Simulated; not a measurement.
# Minibands of CdSe/CdS superlattices

How do the layer thicknesses change the gap of CdSe/CdS? The crystals are CdSe zinc blende(001) and CdS zinc blende(001), on a common net of side 4.384 Å (+0.0 % and +4.4 % against typed lattice constants near PBE's). Layer spacings come from each crystal relaxed along the normal on that net, and the joins take bond lengths estimated from both crystals. The stacks are then relaxed. The first steps treat the bulk crystals alone. r2SCAN has lattice constants of its own, so the true strain differs.

Method: r2SCAN DFT, plane waves, PAW files, in the first sound run; inputs show where later runs differ.

### 1. Starting point

Symmetry: F-43m, No. 216, cubic system. The conventional cell has a = 6.200 Å, b = 6.200 Å, c = 6.200 Å, α = 90.00°, β = 90.00°, γ = 90.00°. Nearest to Cd lie 4 Se at 2.68 Å. Nearest to Se lie 4 Cd at 2.68 Å. Farther neighbours and most contacts between anions are not listed.

### 2. Relaxing along the normal, strain 0, crystal CdSe zinc blende(001)

The crystal is held to the common net and relaxed along the normal.

The input, input.yaml:

```yaml
crystal:
  lattice:
    - [4.384, 0.0, 0.0]
    - [0.0, 4.384, 0.0]
    - [0.0, 0.0, 6.2000614198]
  atoms:
    - { symbol: Cd, position: [0.0, 0.0, 0.0] }
    - { symbol: Se, position: [0.5, 0.0, 0.25] }
    - { symbol: Cd, position: [0.5, 0.5, 0.5] }
    - { symbol: Se, position: [0.0, 0.5, 0.75] }
kpoints:
  mp_grid: { grid: [6, 6, 4] }
scf:
  occupations: { method: fixed }
  max_iter: 120
hamiltonian:
  xc: r2scan
output: {}
relax:
  f_tol: 0.01
  max_steps: 40
  cell: { fix: [a, b, angles] }
```

Run with:

```console
> dft run input.yaml --threads 4 --pin off --max-ram 10240MiB --backend cpu --events-out ev --progress --plain --runs-dir out
```

Numbers of over 12 decimals in the logs are rounded to 6 here.

Log:

```text
Engine: dft, aarch64-unknown-linux-gnu
Pseudopotentials: kind: paw
Pseudopotential: Cd, paw, valence charge 20, recommended cutoff 500 eV (meta_gga), Cd.paw
Pseudopotential: Se, paw, valence charge 16, recommended cutoff 500 eV (meta_gga), Se.paw
Functional definition: r2SCAN
  parameter k0 = 0.174
  parameter k1 = 0.065
  parameter a1 = 4.9479
  exchange = r2scan_x(k0 = k0, k1 = k1, a1 = a1)
  correlation = r2scan_c
Crystal: 4 atoms, lattice volume = 119.162 Å³
Basis set: ecut = 500 eV, 2983 PW (Γ), exchange–correlation on 128×128×192 points (64 copies of the dense FFT grid, shifted against one another)
Bands: 44, of which v1, the nominal top of the filled ones, is band 36 counted from 1 (35 counted from 0)
Symmetry: 16 space group operations
Space group: I-4m2 (ITA 119), of the structure as read, at distance tolerance 4.9e-5 Å
k-points: 30 of 144 (time reversal used)
Non-local potential: Cd, projectors of the file, l = 0: 3, l = 1: 2, l = 2: 2, l = 3: 1
Non-local potential: Se, projectors of the file, l = 0: 2, l = 1: 2, l = 2: 3, l = 3: 1
PAW form: soft (Blöchl's): semilocal exchange-correlation on the pseudo side does not see the compensation charge
PAW frozen core: Cd, regenerated for the run's functional (the file was generated under x = pbe(κ = 0.804, μ = 0.219515), c = pbe(β = 0.066725))
PAW frozen core: Se, regenerated for the run's functional (the file was generated under x = pbe(κ = 0.804, μ = 0.219515), c = pbe(β = 0.066725))
PAW one-centre angular grid: Cd, 590 points (default); XC on 160 Gauss nodes
PAW one-centre angular grid: Se, 590 points (default); XC on 160 Gauss nodes
Initial density: superposition of atomic densities (neutral atoms: chi_scale 0, normalization atom), corrected by the library's trained network
Initial wavefunctions: pseudopotential atomic-orbital guess
Functional: x = r2scan, c = r2scan; τ floored in thin density (d = 2e-4 eV/Å³)
SCF iter   1: F=—  HF=-27495.636095 eV  |F-HF|=—  |Δ(HF+E_count)|=         —  Δρ=5.11e-3  dr2=1.97e-2  dr2_τ=2.93e-2  ethr=1.77e-3  ⟨swp⟩=4.9  Hψ=4022  notcnv=0  defer=173
preconditioner: auto → Resta (q_TF=auto, 2.509 Å⁻¹)  ε∞=3.6  [insulator: Δε(μ)=0.975 eV  Ē_g=12.601 eV  n_scr=36 (ndim 8)  ℏωp=20.4 eV  f_vac=0.219  ε∞_Penn≈3.6]
SCF iter   2: F=—  HF=-27495.648970 eV  |F-HF|=—  |Δ(HF+E_count)|=   1.29e-2  Δρ=2.83e-3  dr2=5.07e-3  dr2_τ=9.87e-4  ethr=2.73e-5  ⟨swp⟩=2.2  Hψ=2471  notcnv=0  defer=179
SCF iter   3: F=—  HF=-27495.651075 eV  |F-HF|=—  |Δ(HF+E_count)|=   2.10e-3  Δρ=8.99e-4  dr2=8.15e-4  dr2_τ=6.14e-5  ethr=7.04e-6  ⟨swp⟩=2.4  Hψ=1749  notcnv=0  defer=150
automatic band count: iteration 3 solves 43 bands in place of 44: the levels show a gap, and the empty bands left out lie too high to hold charge; the band table lists the bands solved (type scf.n_extra_bands for more)
SCF iter   4: F=—  HF=-27495.651373 eV  |F-HF|=—  |Δ(HF+E_count)|=   2.99e-4  Δρ=1.87e-4  dr2=4.82e-5  dr2_τ=2.59e-6  ethr=1.13e-6  ⟨swp⟩=2.4  Hψ=2081  notcnv=0  defer=150
SCF iter   5: F=—  HF=-27495.651418 eV  |F-HF|=—  |Δ(HF+E_count)|=   4.45e-5  Δρ=6.68e-5  dr2=8.07e-6  dr2_τ=1.64e-7  ethr=6.69e-8  ⟨swp⟩=2.3  Hψ=1956  notcnv=0  defer=64
SCF iter   6: F=—  HF=-27495.651420 eV  |F-HF|=—  |Δ(HF+E_count)|=   1.89e-6  Δρ=1.88e-5  dr2=4.70e-7  dr2_τ=1.16e-8  ethr=1.12e-8  ⟨swp⟩=2.0  Hψ=1730  notcnv=0  defer=78
SCF iter   7: F=-27495.651420 eV  HF=-27495.651420 eV  |F-HF|=1.28e-8  |Δ(HF+E_count)|=   2.50e-7  Δρ=5.05e-6  dr2=2.86e-8  dr2_τ=1.28e-9  ethr=1.39e-10  ⟨swp⟩=4.0  Hψ=4596  notcnv=0
SCF 1 converged in 7 iterations: F = -27495.651420 eV  dr2 = 2.86e-8
  greatest PAW one-centre occupation: 1.001 electrons in one spin orbital (limit 2), on the Cd atom at site 2 (counted from 0), in its partial waves of l = 1
relax step   1: F+E_penalty+E_count = -27495.65141985 eV  Δ(F+E_penalty+E_count) = +0.000e0 eV  max|allowed force component| = 1.214e-17 eV/Å  Δτ_max = 0.0000 Å  P = -1.547 GPa  Ω = 119.162 Å³  fix = [a, b, alpha, beta, gamma]  reactions: a -1.542, b -1.542 GPa  (7 SCF iters, dr2 threshold 1.00e-7 eV, accepted)
Crystal: 4 atoms, lattice volume = 115.908 Å³
Basis set: ecut = 500 eV, 2933 PW (Γ), exchange–correlation on 128×128×192 points (64 copies of the dense FFT grid, shifted against one another)
Initial density: handed on by an earlier stage of this run
Initial wavefunctions: those handed on with the density
iter 1 solved again at ethr=5.35e-6 eV; its pass at ethr=3.10e-3 eV (dr2=3.85e-3 eV) is discarded
SCF iter   1: F=—  HF=-27495.582259 eV  |F-HF|=—  |Δ(HF+E_count)|=         —  Δρ=1.67e-3  dr2=3.88e-3  dr2_τ=6.74e-2  ethr=5.35e-6  ⟨swp⟩=2.3  Hψ=5783  notcnv=0  defer=88
automatic band count: iteration 1 solves 41 bands in place of 44: the levels show a gap, and the empty bands left out lie too high to hold charge; the band table lists the bands solved (type scf.n_extra_bands for more)
preconditioner: auto → Resta (q_TF=auto, 2.520 Å⁻¹)  ε∞=4.2  [insulator: Δε(μ)=0.918 eV  Ē_g=11.655 eV  n_scr=28 (ndim 8)  ℏωp=20.7 eV  f_vac=0.209  ε∞_Penn≈4.2]
SCF iter   2: F=—  HF=-27495.667458 eV  |F-HF|=—  |Δ(HF+E_count)|=   8.52e-2  Δρ=9.16e-4  dr2=1.02e-3  dr2_τ=9.29e-5  ethr=5.35e-6  ⟨swp⟩=3.0  Hψ=2494  notcnv=0  defer=90
SCF iter   3: F=—  HF=-27495.667505 eV  |F-HF|=—  |Δ(HF+E_count)|=   4.69e-5  Δρ=5.39e-4  dr2=3.69e-4  dr2_τ=1.68e-5  ethr=1.42e-6  ⟨swp⟩=2.6  Hψ=2251  notcnv=0  defer=90
SCF iter   4: F=—  HF=-27495.667622 eV  |F-HF|=—  |Δ(HF+E_count)|=   1.17e-4  Δρ=1.23e-4  dr2=2.65e-5  dr2_τ=1.22e-6  ethr=5.13e-7  ⟨swp⟩=2.0  Hψ=1796  notcnv=0  defer=90
SCF iter   5: F=—  HF=-27495.667632 eV  |F-HF|=—  |Δ(HF+E_count)|=   1.04e-5  Δρ=5.92e-5  dr2=3.01e-6  dr2_τ=1.99e-7  ethr=3.67e-8  ⟨swp⟩=2.0  Hψ=2040  notcnv=0  defer=90
SCF iter   6: F=—  HF=-27495.667635 eV  |F-HF|=—  |Δ(HF+E_count)|=   2.67e-6  Δρ=3.03e-5  dr2=7.12e-7  dr2_τ=1.66e-8  ethr=4.17e-9  ⟨swp⟩=2.0  Hψ=2040  notcnv=0  defer=90
SCF iter   7: F=-27495.667635 eV  HF=-27495.667635 eV  |F-HF|=1.53e-8  |Δ(HF+E_count)|=   1.18e-7  Δρ=1.01e-5  dr2=1.28e-7  dr2_τ=3.40e-9  ethr=5.56e-10  ⟨swp⟩=4.0  Hψ=4579  notcnv=0
SCF 2 converged in 7 iterations: F = -27495.667635 eV  dr2 = 1.28e-7
relax step   2: F+E_penalty+E_count = -27495.66763470 eV  Δ(F+E_penalty+E_count) = -1.621e-2 eV  max|allowed force component| = 6.852e-17 eV/Å  Δτ_max = 0.0000 Å  P = -0.248 GPa  Ω = 115.908 Å³  energy of the carried Pulay correction = +7.512e-4 eV  fix = [a, b, alpha, beta, gamma]  reactions: a -0.396, b -0.396 GPa  (7 SCF iters, dr2 threshold 4.00e-7 eV, accepted)
Basis set: ecut = 500 eV, 2933 PW (Γ), exchange–correlation on 128×128×180 points (64 copies of the dense FFT grid, shifted against one another)
Initial wavefunctions: pseudopotential atomic-orbital guess (no wavefunctions were taken with the density)
iter 1 solved again at ethr=4.52e-8 eV; its pass at ethr=3.10e-3 eV (dr2=3.25e-5 eV) is discarded
SCF iter   1: F=—  HF=-27495.666980 eV  |F-HF|=—  |Δ(HF+E_count)|=         —  Δρ=4.56e-5  dr2=4.14e-7  dr2_τ=4.44e-6  ethr=4.52e-8  ⟨swp⟩=3.0  Hψ=7136  notcnv=0  defer=179
preconditioner: auto → Resta (q_TF=auto, 2.520 Å⁻¹)  ε∞=3.7  [insulator: Δε(μ)=0.973 eV  Ē_g=12.679 eV  n_scr=28 (ndim 8)  ℏωp=20.7 eV  f_vac=0.210  ε∞_Penn≈3.7]
SCF iter   2: F=—  HF=-27495.666987 eV  |F-HF|=—  |Δ(HF+E_count)|=   6.73e-6  Δρ=2.38e-5  dr2=1.22e-7  dr2_τ=1.00e-7  ethr=5.75e-10  ⟨swp⟩=2.0  Hψ=1786  notcnv=0  defer=158
SCF iter   3: F=—  HF=-27495.666987 eV  |F-HF|=—  |Δ(HF+E_count)|=   1.97e-7  Δρ=1.34e-6  dr2=1.70e-9  dr2_τ=4.58e-10  ethr=1.69e-10  ⟨swp⟩=2.4  Hψ=1912  notcnv=0  defer=158
SCF iter   4: F=—  HF=-27495.666987 eV  |F-HF|=—  |Δ(HF+E_count)|=   1.66e-9  Δρ=4.98e-7  dr2=3.10e-10  dr2_τ=1.14e-11  ethr=2.36e-12  ⟨swp⟩=2.0  Hψ=2116  notcnv=0  defer=158
SCF iter   5: F=-27495.666987 eV  HF=-27495.666987 eV  |F-HF|=2.91e-11  |Δ(HF+E_count)|=  8.73e-11  Δρ=1.65e-7  dr2=2.67e-11  dr2_τ=8.99e-12  ethr=1.00e-12  ⟨swp⟩=2.9  Hψ=5148  notcnv=0
SCF 3 converged in 5 iterations: F = -27495.666987 eV  dr2 = 2.67e-11
relax step   3: F+E_penalty+E_count = -27495.66698689 eV  Δ(F+E_penalty+E_count) = +6.478e-4 eV  max|allowed force component| = 8.175e-17 eV/Å  Δτ_max = 0.0000 Å  P = -0.253 GPa  Ω = 115.908 Å³  fix = [a, b, alpha, beta, gamma]  reactions: a -0.399, b -0.399 GPa  stress off target by 3.78e-2 GPa on what of the cell is left free  SCF on the basis re-selected at this cell (its energy is not comparable with the rows above)  (5 SCF iters)
basis re-selected at this cell: Δ(F+E_penalty+E_count) = +6.478e-4 eV, ΔP = -0.005 GPa vs the last step (what re-selecting the basis moved, of the pressure what is left beyond the Pulay correction that the steps carried, after the strain that the cell walked since its last selection, with what the two solves' SCF thresholds leave and, on support functions, any second-order correction that the steps lacked; it is no measure of the basis error at this ecutwfc). The dense FFT grid was sized anew with the basis: this SCF ran on 32×32×45 points, the steps before it on 32×32×48, so part of this shift can come from that change (see relax.cell in the input reference). [rest of the remark cut]
SCF converged after 5 iterations
Free energy (F): -27495.666987 eV
Harris-Foulkes:  -27495.666987 eV  (|F-HF|=2.91e-11)
Internal energy: -27495.666987 eV  (E = F + TS)
E sigma→0 (E₀):  -27495.666987 eV
Fermi energy:    6.809625 eV
--- Per-component energies (eV) ---
  E_band       = -1881.220117
  E_kinetic    = 1248.011003
  E_local      = -12894.818714  (includes V_loc(G=0)·N_el)
  E_nonlocal   = -1121.288855
  E_hartree    = 6127.142641
  E_xc         = -532.957165
  E_vxc        = -702.879675  (∫ρ·V_xc dr)
  E_paw        = -12062.888925  (= ΣΔE_a)
  E_vpaw       = -709.572655  (= ΣTr[D̂ρ^β])
  E_aug_tail   = -0.000412  (compensation charges beyond the density's cutoff)
  E_vtau       = 45.043876  (kinetic-family band-sum trace: ∫τ·v_τ [+ j·A + Jᵃ·Aᵃ] dr)
  E_ewald      = -8254.207478
  E_core_change = -4.659082  (= ΣΔE_core)
  E_smearing   = -0.000000  (= −TS)
  E_closure    = 0.000000  (closes the sum)
  Σ components = -27495.666987   (vs F -27495.666987, Δ=0.00e0)
--- Forces (eV/Å), atoms counted from 1 ---
  atom   1  Cd    -0.00000000     0.00000000     0.00000000
  atom   2  Se     0.00000000    -0.00000000    -0.00000000
  atom   3  Cd    -0.00000000     0.00000000     0.00000000
  atom   4  Se     0.00000000    -0.00000000     0.00000000
  max |Σ_I F_I| component: 1.55e-16 eV/Å
--- Stress (GPa, compression-positive) ---
       -0.398637       0.000000       0.000000
        0.000000      -0.398637       0.000000
        0.000000       0.000000       0.037800
  P = ⅓ Tr σ = -0.2532 GPa (-2.532 kbar)
--- Relaxed structure (2 steps of the walk, 2 accepted, 1 SCFs on fresh bases) ---
  F+E_penalty+E_count = -27495.66698689 eV   max|allowed force component| = 8.175e-17 eV/Å   (the final SCF, on the basis selected at the relaxed cell)
  cell:  # Å, volume = 115.9077 Å³
    - [4.384, 0.0, 0]
    - [0.0, 4.384, 0]
    - [0, 0, 6.030750]
  atoms:
    - { symbol: Cd, position: [0, 0, 0] }
    - { symbol: Se, position: [0.5, 0, 0.250000] }
    - { symbol: Cd, position: [0.5, 0.5, 0.500000] }
    - { symbol: Se, position: [0, 0.5, 0.750000] }
```

Elapsed: 15 s, on 4 threads of Arm Neoverse V2, shared host; peak memory 0.65 GiB.

Step by step:

```
step  energy less that of the first step (eV)  largest force component (eV/Å)  pressure (GPa)  volume (Å³)
   1                                   0.0000                          0.0000           -1.55       119.16
   2                                  -0.0162                          0.0000           -0.25       115.91
  3*                                  -0.0156                          0.0000           -0.25       115.91
```

Relaxation steps marked * repeat the geometry before them on a plane-wave basis chosen anew for their cell, so energy and pressure can jump there.

Forces are held to the 16 operations that the run works with; a distortion that breaks them can't arise in this run.

```
     cell as run  before  after  change
           a (Å)   4.384  4.384  +0.0 %
           b (Å)   4.384  4.384  +0.0 %
           c (Å)   6.200  6.031  -2.7 %
volume (Å³/atom)   29.79  28.98  -2.7 %
```

The relaxed structure:

```cif
data_structure
_symmetry_space_group_name_H-M 'P 1'
_symmetry_Int_Tables_number 1
_cell_length_a 4.3840
_cell_length_b 4.3840
_cell_length_c 6.0308
_cell_angle_alpha 90.000
_cell_angle_beta 90.000
_cell_angle_gamma 90.000
_cell_volume 115.91
loop_
_atom_site_label
_atom_site_type_symbol
_atom_site_fract_x
_atom_site_fract_y
_atom_site_fract_z
_atom_site_occupancy
Cd1 Cd 0.00000 0.00000 0.00000 1
Se2 Se 0.50000 0.00000 0.25000 1
Cd3 Cd 0.50000 0.50000 0.50000 1
Se4 Se 0.00000 0.50000 0.75000 1
```

This step gave:

- free energy: -27495.6670 eV
- Fermi energy: 6.810 eV
- pressure: -0.2532 GPa

### 3. The bulk crystal and its band edges, strain 0, crystal CdSe zinc blende(001)

The band edges of this cell are searched, off the mesh as well.

input.yaml: that of step 2 with these lines changed.

```diff
@@ -4,3 +4,3 @@
     - [0.0, 4.384, 0.0]
-    - [0.0, 0.0, 6.2000614198]
+    - [0.0, 0.0, 6.0307500012]
   atoms:
@@ -12,2 +12,3 @@
   mp_grid: { grid: [6, 6, 4] }
+  band_path: { path: [VBM, CBM], npoints: 24 }
 scf:
@@ -17,6 +18,7 @@
   xc: r2scan
-output: {}
-relax:
-  f_tol: 0.01
-  max_steps: 40
-  cell: { fix: [a, b, angles] }
+output:
+  eigenvalues: true
+checkpoint:
+  write: CdSe.run
+  compress: false
+  write_wavefunctions: false
```

Log:

```text
[...]
Crystal: 4 atoms, lattice volume = 115.908 Å³
Basis set: ecut = 500 eV, 2933 PW (Γ), exchange–correlation on 128×128×180 points (64 copies of the dense FFT grid, shifted against one another)
Bands: 44, of which v1, the nominal top of the filled ones, is band 36 counted from 1 (35 counted from 0)
Symmetry: 16 space group operations
[...]
k-points: 30 of 144 (time reversal used)
[...]
SCF iter   1: F=—  HF=-27495.650185 eV  |F-HF|=—  |Δ(HF+E_count)|=         —  Δρ=5.18e-3  dr2=1.94e-2  dr2_τ=2.98e-2  ethr=1.77e-3  ⟨swp⟩=5.0  Hψ=4028  notcnv=0  defer=172
[...]
SCF iter   7: F=-27495.666987 eV  HF=-27495.666987 eV  |F-HF|=1.49e-8  |Δ(HF+E_count)|=   2.17e-7  Δρ=4.85e-6  dr2=2.56e-8  dr2_τ=1.04e-9  ethr=1.39e-10  ⟨swp⟩=9.2  Hψ=4928  notcnv=0
SCF 1 converged in 7 iterations: F = -27495.666987 eV  dr2 = 2.56e-8
[...]
NSCF: frozen V_eff on 40 k-points
[...]
SCF converged after 7 iterations
Free energy (F): -27495.666987 eV
[...]
Internal energy: -27495.666987 eV  (E = F + TS)
E sigma→0 (E₀):  -27495.666987 eV
Fermi energy:    6.809637 eV
[...]
--- Band table (eV; the first three rows and the last of 30) ---
  k-point 0: bands = [... 32 lower, 4.9064, 6.7279, 6.7279, 6.8096, 7.7823, 10.2190, 10.7338, 13.2409, ... 4 higher]
  k-point 1: bands = [... 32 lower, 5.1332, 5.6723, 6.4028, 6.4028, 9.0573, 10.4830, 10.8359, 12.4570, ... 4 higher]
  k-point 2: bands = [... 32 lower, 5.7223, 5.7223, 5.7223, 5.7223, 10.4231, 10.4231, 11.3327, 11.3327, ... 4 higher]
  k-point 29: bands = [... 32 lower, 4.6124, 4.6124, 4.6439, 4.6439, 12.2432, 12.2432, 12.3592, 12.3592, ... 4 higher]
```

Elapsed: 20 s, on 4 threads; peak memory 0.61 GiB.

Numbers from this step:

```yaml
gap_on_the_k_mesh: 0.9727 eV
gap_on_path: 0.9727 eV, by band count; negative where bands overlap
edge_places_on_path: 0, 0 1/A along the path
```

Levels at VBM (eV): -7.97, -7.91, -7.91, -7.80, -7.80, -7.74, -7.42, -3.89, -1.90, -1.90, -0.08, -0.08, 0.00, 0.97, 3.41, 3.92, 6.43, 6.44, 6.44.

The searched edges give 0.973 eV, as on the mesh.

(Continued in part 2 of 5.)

[Logs are printed without paths, hosts, clocks, repeated set-up lines and the standing remarks that a program may print on its own settings, such as how far it seeks lower states.]

[Hosts, paths, dates, database ids (printed as entryN), source tags and the programs' standing remarks are cut or masked in the printed files.]
